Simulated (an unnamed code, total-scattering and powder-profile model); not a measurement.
# A powder scan of LiCdCl3

Simulated profile: kinematic lines, pseudo-Voigt shape with a Gaussian part from the instrument and a Lorentzian part 0.9λ/(D cos θ) + 4ε tan θ from the sample; no absorption or asymmetry.

Set-up: Cu Kα1+Kα2 X-rays, λ = 1.5406 Å (Kα1); 5° to 60° in steps of 0.01°; instrument width H² = U tan²θ + V tan θ + W with U = 0.0282, V = -0.0073, W = 0.0101 deg²; strongest peak 3000 counts, Poisson noise, background 2 % of it at low angle. The phase is pure LiCdCl3. The structure is made up (other elements in a known structure type) and was relaxed with DFT (PBEsol) in that symmetry; it need not be stable. Peaks picked from the smoothed scan:

```
2θ (°)  height  FWHM (°)
14.311    76.6     0.173
18.609   100.0     0.189
23.553    42.7     0.199
26.443    11.7     0.211
28.845     9.0     0.207
30.180    22.3     0.237
34.547    22.6     0.243
37.727    25.4     0.263
39.533    20.4     0.280
40.542    13.2     0.255
42.372    13.7     0.279
43.833     1.2     0.226
44.947     9.5     0.292
48.118    10.7     0.360
52.004    19.1     0.379
54.458     6.1     0.324
56.588     3.4     0.323
58.010     1.7     0.403
59.239     1.5     0.271
```

Picked widths are read at half the prominence, so those of peaks with close neighbours or at the end of the range are artefacts. Each line has a Kα2 partner, which isn't picked apart here.

Q: What cell do the peaks give, and how far can it be trusted?

On tetragonal axes (1/d² = (h² + k²)/a² + l²/c²) the peaks free of neighbours at other d are 14.311° = 001, 18.609° = 100, 23.553° = 101, 26.443° = 110, 28.845° = 002, 30.180° = 111, 34.547° = 102, 37.727° = 200, 39.533° = 112, 40.542° = 201, 42.372° = 210, 44.947° = 211, 54.458° = 220, 56.588° = 221, 58.010° = 300. Least squares on the picked positions gives a = 4.7645 Å, c = 6.1849 Å, r.m.s. 0.0120° in 2θ. The other picked peaks are weak, overlap or lie at the end of the range, and are left out of the fit. Where Kα1 and Kα2 aren't resolved the maximum lies above the Kα1 position, which biases the cell low.

The simulation used a = 4.7672 Å, c = 6.1883 Å in P4mm, with crystallites of 100 nm and microstrain 0.001; 22 lines above 0.2 % of the strongest lie in the range and 19 maxima were picked. The fitted edges miss the true ones by up to 0.0034 Å.

In the true structure no condition holds for general hkl: the lattice is primitive. The space group sets no further condition on zones or rows. Absences alone leave P4, P-4, P4/m, P422, P4mm, P-42m, P-4m2 and P4/mmm; intensities must choose among them.

Run time: 32 s on 4 threads of Intel Xeon 6975P-C (Granite Rapids), shared host (unnamed code, cell relaxation, PBEsol, LiCdCl3, 5 atoms, k-mesh 5×5×5, cutoff 420 eV).

[Logs are printed without paths, hosts, clocks, repeated set-up lines and the standing remarks that a program may print on its own settings, such as how far it seeks lower states.]

[A formula made up here can match a known compound.]
